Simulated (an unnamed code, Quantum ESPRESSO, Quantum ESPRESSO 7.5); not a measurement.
**Charging Zn(0001), 4 layers, one monolayer of F on fcc sites**

Aim: potential against charge for Zn(0001), 4 layers, one monolayer of F on fcc sites facing a metal electrode, and the capacitance that follows.

Main program and level: Quantum ESPRESSO 7.5; plane-wave DFT, PBE, GBRV ultrasoft pseudopotentials (geometry by the unnamed code with PAW datasets; geometry under PBE).

## (1) Set-up

The cell holds 5 atoms: 4 Zn and 1 F. Cell: a = 2.660 Å, b = 2.660 Å, c = 25.405 Å, α = 90.0°, β = 90.0°, γ = 60.0°. It derives from Zn. Vacuum lies along c.

This run has no spin polarisation although its electron count is odd. A spin-polarised state was not tried and may lie lower.

## (2) Relaxation with the unnamed code

The geometry comes first, from a plane-wave PAW code, so that the later runs on this slab share one structure.

input.yaml reads:

```yaml
crystal:
  lattice:
    - [2.66, 0.0, 0.0]
    - [1.33, 2.3036275741, 0.0]
    - [0.0, 0.0, 25.40544]
  atoms:
    - { symbol: Zn, position: [0.6666666667, 0.6666666667, 0.3070208585] }
    - { symbol: Zn, position: [0.0, 0.0, 0.4041843007] }
    - { symbol: Zn, position: [0.6666666667, 0.6666666667, 0.5013477428] }
    - { symbol: Zn, position: [0.0, 0.0, 0.598511185] }
    - { symbol: F, position: [0.3333333333, 0.3333333333, 0.6347060704] }
kpoints:
  mp_grid: { grid: [12, 12, 1] }
hamiltonian:
  xc: pbe
scf:
  occupations: { method: fermi_dirac, width: 0.1 }
  convergence: { dr2_threshold: 1.0e-08 }
efield:
  axis: 3
  dipole_correction: true
  ramp_position: 0.97
  ramp_width: 0.04
relax:
  f_tol: 0.01
  constraints: [{ sites: [0, 1] }]
output:
  write_potential: true
  write_density: true
  volumetric_format: npy
```

Started as:

```
> dft run input.yaml --threads 4 --pin off --max-ram 8192MiB --backend cpu --events-out ev --progress --plain --runs-dir out
```

Numbers of over 12 decimals in the logs are rounded to 6 here.

Output:

```text
Engine: dft, aarch64-unknown-linux-gnu
Pseudopotentials: kind: paw
Pseudopotential: Zn, paw, valence charge 12, recommended cutoff 420 eV (normal), Zn.paw
Pseudopotential: F, paw, valence charge 7, recommended cutoff 420 eV (normal), F.paw
Functional definition: PBE
  parameter kappa = 0.804
  parameter beta = 0.066725
  exchange = pbe_x(kappa = kappa, mu = beta*pi^2/3)
  correlation = pbe_c(beta = beta)
Crystal: 5 atoms, lattice volume = 155.676 Å³
Basis set: ecut = 420 eV, 3079 PW (Γ), exchange–correlation on 36×36×360 points (8 copies of the dense FFT grid, shifted against one another)
Bands: 33, of which v1, the nominal top of the filled ones, is band 28 counted from 1 (27 counted from 0)
Symmetry: 6 space group operations
Space group: P3m1 (ITA 156), of the structure as read, at distance tolerance 5.4e-5 Å
k-points: 19 of 144 (time reversal used)
Non-local potential: Zn, projectors of the file, l = 0: 2, l = 1: 2, l = 2: 3, l = 3: 1
Non-local potential: F, projectors of the file, l = 0: 2, l = 1: 2, l = 2: 1
PAW form: soft (Blöchl's): semilocal exchange-correlation on the pseudo side does not see the compensation charge
PAW one-centre angular grid: Zn, 590 points (default); XC on 64 Gauss nodes
PAW one-centre angular grid: F, 110 points (default); XC on 64 Gauss nodes
Initial density: superposition of atomic densities (neutral atoms: chi_scale 0, normalization atom), corrected by the library's trained network
Initial wavefunctions: pseudopotential atomic-orbital guess
Functional: x = pbe(κ = 0.804, μ = 0.219515), c = pbe(β = 0.066725)
SCF iter   1: F=—  HF=-14082.673961 eV  |F-HF|=—  |Δ(HF+E_count)|=         —  Δρ=3.40e-3  dr2=1.13e-1  ethr=1.77e-3  p=0.063 e·Å  D=7.28e-2 V/Å  ΔV_dip=-1.85 eV  dr2_dipole=2.32e-2  V_vac-E_F(+/−)=2.02/3.86 eV  ⟨swp⟩=11.1  Hψ=3784  notcnv=0
efield: sawtooth ramp at fractional position 0.9700 (set: `efield.ramp_position`, or a place that a band, a saddle search or an elastic batch's reference lends), width 0.0400; the density the first Hamiltonian is built on has a dipole p = 0.063 e·Å; the dipole correction subtracts the counter field D = 7.28e-2 V/Å, which shifts the + side's vacuum level by -1.85 eV against the − side's; the planar-averaged density in the ramp window peaks in size at 2.4e-5 e/Å³
preconditioner: auto → LDOS  [metal: Δε(μ)=0.085 eV  Ē_g=11.588 eV  σ=0.100 eV  W_gap=0.20  n_scr=18 (ndim 8)  ℏωp=22.1 eV  f_vac=0.557  D(μ)=1.38/eV (n_scr^D=10)  β→1.0]
SCF iter   2: F=—  HF=-14082.671812 eV  |F-HF|=—  |Δ(HF+E_count)|=   2.15e-3  Δρ=4.04e-3  dr2=2.27e-2  ethr=2.05e-4  p=0.040 e·Å  D=4.62e-2 V/Å  ΔV_dip=-1.17 eV  dr2_dipole=1.76e-3  V_vac-E_F(+/−)=2.86/4.04 eV  ⟨swp⟩=2.6  Hψ=1417  notcnv=0  defer=2
SCF iter   3: F=—  HF=-14082.666662 eV  |F-HF|=—  |Δ(HF+E_count)|=   5.15e-3  Δρ=1.95e-3  dr2=8.34e-3  ethr=4.12e-5  p=0.040 e·Å  D=4.68e-2 V/Å  ΔV_dip=-1.19 eV  dr2_dipole=1.94e-3  V_vac-E_F(+/−)=2.86/4.05 eV  ⟨swp⟩=2.0  Hψ=1231  notcnv=0  defer=2
SCF iter   4: F=—  HF=-14082.665082 eV  |F-HF|=—  |Δ(HF+E_count)|=   1.58e-3  Δρ=4.12e-4  dr2=1.99e-3  ethr=1.52e-5  p=0.039 e·Å  D=4.58e-2 V/Å  ΔV_dip=-1.16 eV  dr2_dipole=4.92e-4  V_vac-E_F(+/−)=2.88/4.05 eV  ⟨swp⟩=2.0  Hψ=1128  notcnv=0  defer=2
SCF iter   5: F=—  HF=-14082.664886 eV  |F-HF|=—  |Δ(HF+E_count)|=   1.96e-4  Δρ=2.83e-4  dr2=1.92e-4  ethr=3.62e-6  p=0.038 e·Å  D=4.37e-2 V/Å  ΔV_dip=-1.11 eV  dr2_dipole=4.13e-5  V_vac-E_F(+/−)=2.96/4.07 eV  ⟨swp⟩=2.6  Hψ=1192  notcnv=0  defer=2
SCF iter   6: F=—  HF=-14082.664861 eV  |F-HF|=—  |Δ(HF+E_count)|=   2.50e-5  Δρ=9.73e-5  dr2=3.06e-5  ethr=3.50e-7  p=0.037 e·Å  D=4.31e-2 V/Å  ΔV_dip=-1.09 eV  dr2_dipole=6.11e-6  V_vac-E_F(+/−)=2.98/4.07 eV  ⟨swp⟩=2.0  Hψ=1072  notcnv=0  defer=2
SCF iter   7: F=—  HF=-14082.664861 eV  |F-HF|=—  |Δ(HF+E_count)|=   4.05e-8  Δρ=3.61e-5  dr2=2.83e-6  ethr=5.56e-8  p=0.037 e·Å  D=4.30e-2 V/Å  ΔV_dip=-1.09 eV  dr2_dipole=1.02e-9  V_vac-E_F(+/−)=2.98/4.07 eV  ⟨swp⟩=2.0  Hψ=1131  notcnv=0  defer=2
SCF iter   8: F=—  HF=-14082.664867 eV  |F-HF|=—  |Δ(HF+E_count)|=   5.33e-6  Δρ=1.39e-5  dr2=4.35e-7  ethr=5.14e-9  p=0.037 e·Å  D=4.31e-2 V/Å  ΔV_dip=-1.09 eV  dr2_dipole=4.52e-10  V_vac-E_F(+/−)=2.98/4.07 eV  ⟨swp⟩=2.3  Hψ=1093  notcnv=0  defer=2
SCF iter   9: F=—  HF=-14082.664867 eV  |F-HF|=—  |Δ(HF+E_count)|=   6.22e-7  Δρ=1.16e-5  dr2=1.85e-7  ethr=7.90e-10  p=0.037 e·Å  D=4.31e-2 V/Å  ΔV_dip=-1.09 eV  dr2_dipole=2.81e-11  V_vac-E_F(+/−)=2.97/4.07 eV  ⟨swp⟩=2.0  Hψ=1134  notcnv=0  defer=2
SCF iter  10: F=—  HF=-14082.664867 eV  |F-HF|=—  |Δ(HF+E_count)|=   6.58e-8  Δρ=3.35e-6  dr2=1.74e-8  ethr=3.36e-10  p=0.037 e·Å  D=4.31e-2 V/Å  ΔV_dip=-1.09 eV  dr2_dipole=4.76e-11  V_vac-E_F(+/−)=2.97/4.07 eV  ⟨swp⟩=2.1  Hψ=1111  notcnv=0  defer=2
SCF iter  11: F=-14082.664867 eV  HF=-14082.664867 eV  |F-HF|=2.47e-8  |Δ(HF+E_count)|=   1.55e-7  Δρ=1.11e-6  dr2=1.88e-9  ethr=1.82e-11  p=0.037 e·Å  D=4.31e-2 V/Å  ΔV_dip=-1.09 eV  dr2_dipole=5.06e-11  V_vac-E_F(+/−)=2.97/4.07 eV  ⟨swp⟩=9.9  Hψ=5239  notcnv=0
SCF 1 converged in 11 iterations: F = -14082.664867 eV  dr2 = 1.88e-9
  greatest PAW one-centre occupation: 0.986 electrons in one spin orbital (limit 2), on the Zn atom at site 3 (counted from 0), in its partial waves of l = 2
relax step   1: F+E_penalty+E_count = -14082.66486729 eV  Δ(F+E_penalty+E_count) = +0.000e0 eV  max|allowed force component| = 6.771e0 eV/Å  Δτ_max = 0.0000 Å  (11 SCF iters, accepted)
Initial density: handed on by an earlier stage of this run
Initial wavefunctions: those handed on with the density
iter 1 solved again at ethr=6.84e-4 eV; its pass at ethr=3.10e-3 eV (dr2=3.76e-1 eV) is discarded
SCF iter   1: F=—  HF=-14083.490330 eV  |F-HF|=—  |Δ(HF+E_count)|=         —  Δρ=5.13e-3  dr2=3.71e-1  ethr=6.84e-4  p=0.037 e·Å  D=4.31e-2 V/Å  ΔV_dip=-1.09 eV  dr2_dipole=1.91e-1  V_vac-E_F(+/−)=3.14/4.23 eV  ⟨swp⟩=1.1  Hψ=2797  notcnv=0  defer=2
efield: sawtooth ramp at fractional position 0.9700 (set: `efield.ramp_position`, or a place that a band, a saddle search or an elastic batch's reference lends), width 0.0400; the density the first Hamiltonian is built on has a dipole p = 0.037 e·Å; the dipole correction subtracts the counter field D = 4.31e-2 V/Å, which shifts the + side's vacuum level by -1.09 eV against the − side's; the planar-averaged density in the ramp window peaks in size at 5.3e-6 e/Å³
preconditioner: auto → LDOS  [metal: Δε(μ)=0.080 eV  Ē_g=11.500 eV  σ=0.100 eV  W_gap=0.19  n_scr=18 (ndim 8)  ℏωp=22.1 eV  f_vac=0.553  D(μ)=1.34/eV (n_scr^D=10)  β→1.0]
[...]
SCF iter   9: F=—  HF=-14083.931642 eV  |F-HF|=—  |Δ(HF+E_count)|=   1.30e-6  Δρ=3.04e-6  dr2=1.18e-8  ethr=4.95e-10  p=-0.092 e·Å  D=-1.07e-1 V/Å  ΔV_dip=2.71 eV  dr2_dipole=3.51e-10  V_vac-E_F(+/−)=6.68/3.97 eV  ⟨swp⟩=2.4  Hψ=1140  notcnv=0  defer=2
SCF iter  10: F=-14083.931642 eV  HF=-14083.931642 eV  |F-HF|=6.89e-8  |Δ(HF+E_count)|=   1.62e-7  Δρ=1.43e-6  dr2=1.99e-9  ethr=1.82e-11  p=-0.092 e·Å  D=-1.07e-1 V/Å  ΔV_dip=2.71 eV  dr2_dipole=1.72e-13  V_vac-E_F(+/−)=6.68/3.97 eV  ⟨swp⟩=10.9  Hψ=5621  notcnv=0
SCF 3 converged in 10 iterations: F = -14083.931642 eV  dr2 = 1.99e-9
relax step   3: F+E_penalty+E_count = -14083.93164222 eV  Δ(F+E_penalty+E_count) = -5.002e-1 eV  max|allowed force component| = 6.400e-1 eV/Å  Δτ_max = 0.1107 Å  (10 SCF iters, accepted)
[...]
relax step   4: F+E_penalty+E_count = -14083.94585910 eV  Δ(F+E_penalty+E_count) = -1.422e-2 eV  max|allowed force component| = 2.235e-2 eV/Å  Δτ_max = 0.0453 Å  (9 SCF iters, accepted)
[...]
relax step   5: F+E_penalty+E_count = -14083.94601887 eV  Δ(F+E_penalty+E_count) = -1.598e-4 eV  max|allowed force component| = 7.934e-3 eV/Å  Δτ_max = 0.0151 Å  (7 SCF iters, accepted)
[...]
relax step   6: F+E_penalty+E_count = -14083.94608795 eV  Δ(F+E_penalty+E_count) = -6.908e-5 eV  max|allowed force component| = 1.506e-2 eV/Å  Δτ_max = 0.0264 Å  (8 SCF iters, accepted)
[...]
relax step   7: F+E_penalty+E_count = -14083.94608244 eV  Δ(F+E_penalty+E_count) = +5.510e-6 eV  max|allowed force component| = 1.424e-2 eV/Å  Δτ_max = 0.0117 Å  (7 SCF iters, rejected (line search))
SCF iter   1: F=—  HF=-14083.946182 eV  |F-HF|=—  |Δ(HF+E_count)|=         —  Δρ=4.79e-4  dr2=2.08e-4  ethr=2.88e-6  p=-0.107 e·Å  D=-1.24e-1 V/Å  ΔV_dip=3.16 eV  dr2_dipole=1.05e-5  V_vac-E_F(+/−)=7.09/3.93 eV  ⟨swp⟩=3.6  Hψ=1857  notcnv=0  defer=2
efield: sawtooth ramp at fractional position 0.9700 (set: `efield.ramp_position`, or a place that a band, a saddle search or an elastic batch's reference lends), width 0.0400; the density the first Hamiltonian is built on has a dipole p = -0.107 e·Å; the dipole correction subtracts the counter field D = -1.24e-1 V/Å, which shifts the + side's vacuum level by +3.16 eV against the − side's; the planar-averaged density in the ramp window peaks in size at 1.4e-5 e/Å³
preconditioner: auto → LDOS  [metal: Δε(μ)=0.150 eV  Ē_g=11.282 eV  σ=0.100 eV  W_gap=0.35  n_scr=18 (ndim 8)  ℏωp=22.1 eV  f_vac=0.553  D(μ)=1.11/eV (n_scr^D=8)  β→1.0]
SCF iter   2: F=—  HF=-14083.946134 eV  |F-HF|=—  |Δ(HF+E_count)|=   4.73e-5  Δρ=1.82e-4  dr2=7.16e-5  ethr=3.78e-7  p=-0.107 e·Å  D=-1.25e-1 V/Å  ΔV_dip=3.17 eV  dr2_dipole=2.12e-6  V_vac-E_F(+/−)=7.11/3.93 eV  ⟨swp⟩=2.7  Hψ=1422  notcnv=0  defer=2
SCF iter   3: F=—  HF=-14083.946119 eV  |F-HF|=—  |Δ(HF+E_count)|=   1.50e-5  Δρ=1.06e-4  dr2=1.30e-5  ethr=1.30e-7  p=-0.107 e·Å  D=-1.24e-1 V/Å  ΔV_dip=3.16 eV  dr2_dipole=1.56e-6  V_vac-E_F(+/−)=7.09/3.93 eV  ⟨swp⟩=2.2  Hψ=1157  notcnv=0  defer=2
SCF iter   4: F=—  HF=-14083.946115 eV  |F-HF|=—  |Δ(HF+E_count)|=   4.74e-6  Δρ=4.05e-5  dr2=1.56e-6  ethr=2.37e-8  p=-0.107 e·Å  D=-1.24e-1 V/Å  ΔV_dip=3.16 eV  dr2_dipole=3.41e-8  V_vac-E_F(+/−)=7.09/3.93 eV  ⟨swp⟩=2.8  Hψ=1445  notcnv=0  defer=2
SCF iter   5: F=—  HF=-14083.946119 eV  |F-HF|=—  |Δ(HF+E_count)|=   3.89e-6  Δρ=8.82e-6  dr2=1.35e-7  ethr=2.84e-9  p=-0.107 e·Å  D=-1.24e-1 V/Å  ΔV_dip=3.16 eV  dr2_dipole=1.18e-8  V_vac-E_F(+/−)=7.09/3.93 eV  ⟨swp⟩=2.4  Hψ=1185  notcnv=0  defer=2
SCF iter   6: F=—  HF=-14083.946119 eV  |F-HF|=—  |Δ(HF+E_count)|=   2.76e-7  Δρ=4.96e-6  dr2=4.53e-8  ethr=2.45e-10  p=-0.107 e·Å  D=-1.24e-1 V/Å  ΔV_dip=3.16 eV  dr2_dipole=4.55e-9  V_vac-E_F(+/−)=7.09/3.93 eV  ⟨swp⟩=2.3  Hψ=1191  notcnv=0  defer=2
SCF iter   7: F=-14083.946119 eV  HF=-14083.946119 eV  |F-HF|=3.02e-8  |Δ(HF+E_count)|=   2.96e-8  Δρ=8.79e-7  dr2=2.50e-9  ethr=1.82e-11  p=-0.107 e·Å  D=-1.24e-1 V/Å  ΔV_dip=3.16 eV  dr2_dipole=3.71e-10  V_vac-E_F(+/−)=7.09/3.93 eV  ⟨swp⟩=9.3  Hψ=6132  notcnv=0
SCF 8 converged in 7 iterations: F = -14083.946119 eV  dr2 = 2.50e-9
relax step   8: F+E_penalty+E_count = -14083.94611886 eV  Δ(F+E_penalty+E_count) = -3.091e-5 eV  max|allowed force component| = 2.910e-4 eV/Å  Δτ_max = 0.0032 Å  (7 SCF iters, accepted)
NSCF: frozen V_eff on 19 k-points
the band table was solved once a step of the walk had ended and its energy, with any forces and stress, was formed, with the checks that follow a solve (3170 applications of the Hamiltonian). They found nothing against the state; the energy, forces and stress were not computed again (output.eigenvalues in the input reference)
WARN: The input density's exchange-correlation potential varies sharply where the density is thin. Do not read a vacuum level from v_tot or v_xc, or from such a field of the output density. On a cell that repeats whose density bears no net charge and no dipole along the vacuum's axis use v_es (v_loc + v_h of the components); under efield.dipole_correction with no amplitude use v_es + v_field, which holds any external [...]
SCF converged after 7 iterations
Free energy (F): -14083.946119 eV
Harris-Foulkes:  -14083.946119 eV  (|F-HF|=3.02e-8)
Internal energy: -14083.908605 eV  (E = F + TS)
E sigma→0 (E₀):  -14083.927362 eV
Entropy (-TS):   -0.037514 eV (-7.503 meV/atom)
Fermi energy:    1.398132 eV
Dipole field:    D = -0.124386 V/Å  (p = -0.107012 e·Å, saw-weighted, corrected)
Work function:   Φ+ = 7.0937 eV   Φ− = 3.9336 eV
Levels:          The Fermi level and band energies are counted from a zero that moves with the ramp; work functions are not
--- Per-component energies (eV) ---
  E_band       = -334.369223
  E_kinetic    = 731.972793
  E_local      = -72761.377578  (includes V_loc(G=0)·N_el)
  E_nonlocal   = 2520.198980
  E_hartree    = 35564.118724
  E_xc         = -630.377137
  E_vxc        = -312.491643  (∫ρ·V_xc dr)
  E_paw        = -7502.878532  (= ΣΔE_a)
  E_vpaw       = -1638.231052  (= ΣTr[D̂ρ^β])
  E_aug_tail   = 0.000503  (compensation charges beyond the density's cutoff)
  E_efield     = 0.006655  (sawtooth field / dipole correction)
  E_vefield    = -2.684434  (∫n·V_field dr)
  E_ewald      = 27994.426986
  E_smearing   = -0.037514  (= −TS)
  E_closure    = 0.000000  (closes the sum)
  Σ components = -14083.946119   (vs F -14083.946119, Δ=0.00e0)
--- Forces (eV/Å), atoms counted from 1 ---
  atom   1  Zn    -0.00000000     0.00000000    -0.04697964
  atom   2  Zn     0.00000000    -0.00000000     0.04704209
  atom   3  Zn     0.00000000     0.00000000    -0.00029105
  atom   4  Zn     0.00000000    -0.00000000     0.00007231
  atom   5  F      0.00000000     0.00000000     0.00016754
  max |Σ_I F_I| component: 1.12e-5 eV/Å
--- Band table (eV; the first three rows and the last of 19) ---
  k-point 0: bands = [... 24 lower, -3.8915, -2.0522, -1.9025, -1.9025, 1.1009, 3.9362, 5.3415, 6.6518, ... 1 higher]
  k-point 1: bands = [... 24 lower, -3.7880, -2.1397, -1.9321, -1.8164, 1.2995, 4.1525, 5.5541, 6.8639, ... 1 higher]
  k-point 2: bands = [... 24 lower, -3.4981, -2.6085, -2.0143, -1.1827, 1.8631, 4.7569, 6.1718, 7.4819, ... 1 higher]
  k-point 18: bands = [... 24 lower, 1.3631, 1.5127, 1.7525, 2.4455, 2.7090, 2.9877, 4.3953, 4.6629, ... 1 higher]
--- Relaxed structure (8 steps of the walk, 7 accepted, 0 SCFs on fresh bases) ---
  F+E_penalty+E_count = -14083.94611886 eV   max|allowed force component| = 2.910e-4 eV/Å
  atoms:
    - { symbol: Zn, position: [0.666667, 0.666667, 0.3070208585] }
    - { symbol: Zn, position: [-1.850371707762447e-17, -1.8503717077624468e-17, 0.404184] }
    - { symbol: Zn, position: [0.666667, 0.666667, 0.500237] }
    - { symbol: Zn, position: [-1.660525556151482e-17, -2.2300640109843786e-17, 0.589208] }
    - { symbol: F, position: [0.333333, 0.333333, 0.641214] }
```

Wall time 25 s (4 threads of Arm Neoverse V1, shared host); peak memory 0.45 GiB.

The steps of the relaxation:

| step | energy less that of the first step (eV) | largest force component (eV/Å) |
| --- | --- | --- |
| 1 | 0.0000 | 6.7707 |
| 2 | -0.7666 | 4.1966 |
| 3 | -1.2668 | 0.6400 |
| 4 | -1.2810 | 0.0224 |
| 5 | -1.2812 | 0.0079 |
| 6 | -1.2812 | 0.0151 |
| 7 | -1.2812 | 0.0142 |
| 8 | -1.2813 | 0.0003 |

Relaxation step 7 was tried and not accepted.

Forces are held to the 6 operations that the run works with; a distortion that breaks them can't arise in this run.

The atoms that moved most (Å):

| atom | dx | dy | dz | length |
| --- | --- | --- | --- | --- |
| Zn4 | 0.000 | 0.000 | -0.236 | 0.236 |
| F5 | 0.000 | 0.000 | 0.165 | 0.165 |
| Zn3 | 0.000 | 0.000 | -0.028 | 0.028 |

Final coordinates:

```xyz
5
Lattice="2.6600 0.0000 0.0000 1.3300 2.3036 0.0000 0.0000 0.0000 25.4054" Properties=species:S:1:pos:R:3
Zn    2.6600    1.5358    7.8000
Zn    0.0000    0.0000   10.2685
Zn    2.6600    1.5358   12.7088
Zn    0.0000    0.0000   14.9691
F     1.3300    0.7679   16.2903
```

The relaxation lowers the energy by 256 meV an atom. Held were the atoms numbered 1 and 2; the forces quoted are those on the free ones.

Read from the output:

```
free energy                     : -14083.9461 eV
energy at zero smearing         : -14083.9274 eV
smearing term TS                : 0.03751 eV
Fermi energy                    : 1.398 eV
symmetry operations             : 6
work function of the upper face : 7.094 eV
work function of the lower face : 3.934 eV
dipole along the normal         : -0.1070 e·Å
```

[end of part 1 of 6]

[Logs are printed without paths, hosts, clocks, repeated set-up lines and the standing remarks that a program may print on its own settings, such as how far it seeks lower states.]

[Hosts, paths, dates, database ids (printed as entryN), source tags and the programs' standing remarks are cut or masked in the printed files.]

[Maps of the electrostatic potential energy from the unnamed code leave out the sawtooth potential of an applied field or a dipole correction, so their vacuum need not be flat; planar profiles and work functions include it.]
